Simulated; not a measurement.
# Gate voltage at the highest density: 1T-PtTe2 monolayer

A layer charged from two gates alike needs a voltage that grows with the carrier density; the slope is e over the total capacitance.

Set-up. Plane waves with PAW datasets (the program's set soft_2), PBE-D3(BJ); isolated slab, charged sheets 4.5 Å from the outer atoms behind model barriers, atoms held, Fermi-Dirac smearing of 0.02585 eV. The voltage is that of the gates (their mean) against the layer's Fermi level, from the uncharged case, which has a gap of 0.66 eV.

```
  run  added electrons (10¹³ per cm²)  gate voltage (V)
run 1                           −1.00             −0.61
run 2                           −2.00             −0.94
run 3                           −4.00             −1.57
run 4                           −7.00             −2.52
run 5                          −11.00                 ?
```

**Question.** What value belongs in the row marked “?”, and how far can the other rows tell?

A least-squares line through the 4 rows shown has slope 0.3176 and intercept −0.2984; no row lies more than 0.01 V off it. The capacitance is 1.602/0.3176 = 5.04 µF/cm², against 3.94 µF/cm² for plates 4.5 Å apart in vacuum on both sides; it is the larger, as where the added charge has its centre outside the outer atoms (not examined here). The intercept is mostly the shift of the Fermi level from inside the gap to the band edge. At −11.00 it gives 0.3176 × (−11.00) + (−0.2984) = −3.79 V, beyond the rows fitted. Rounding and scatter of the rows alone allow about ±0.016 V there.

The run itself gives −3.77 V: a miss of +0.02 V, or 0.5 % of the value. The capacitance rises a little towards the highest density.

**Limits.** The gates are model sheets, not atoms, and low densities sample few k-points. Spin-orbit coupling is left out, which changes the bands of elements this heavy.

Measured cost of this study's runs, whether or not they are used above (PBE-D3(BJ), Te2Pt, 3 atoms, cutoff 420 eV), all on 4 threads of Arm Neoverse V1, shared host:

| run | charge | k-mesh | wall time |
| --- | --- | --- | --- |
| cell relaxation | 0 | 12×12×1 | 29 s |
| SCF, bands and DOS | 0 | 42×42×1 | 98 s |
| SCF | +0.013672 | 42×42×1 | 1.7 min |
| SCF | +0.027344 | 42×42×1 | 1.7 min |
| SCF | +0.05469 | 42×42×1 | 1.7 min |
| SCF | +0.095706 | 42×42×1 | 1.7 min |
| SCF | +0.150396 | 42×42×1 | 95 s |
| SCF, bands and DOS | -0.027344 | 42×42×1 | 1.9 min |
| SCF, bands and DOS | -0.082034 | 42×42×1 | 1.8 min |

[Logs are printed without paths, hosts, clocks, repeated set-up lines and the standing remarks that a program may print on its own settings, such as how far it seeks lower states.]
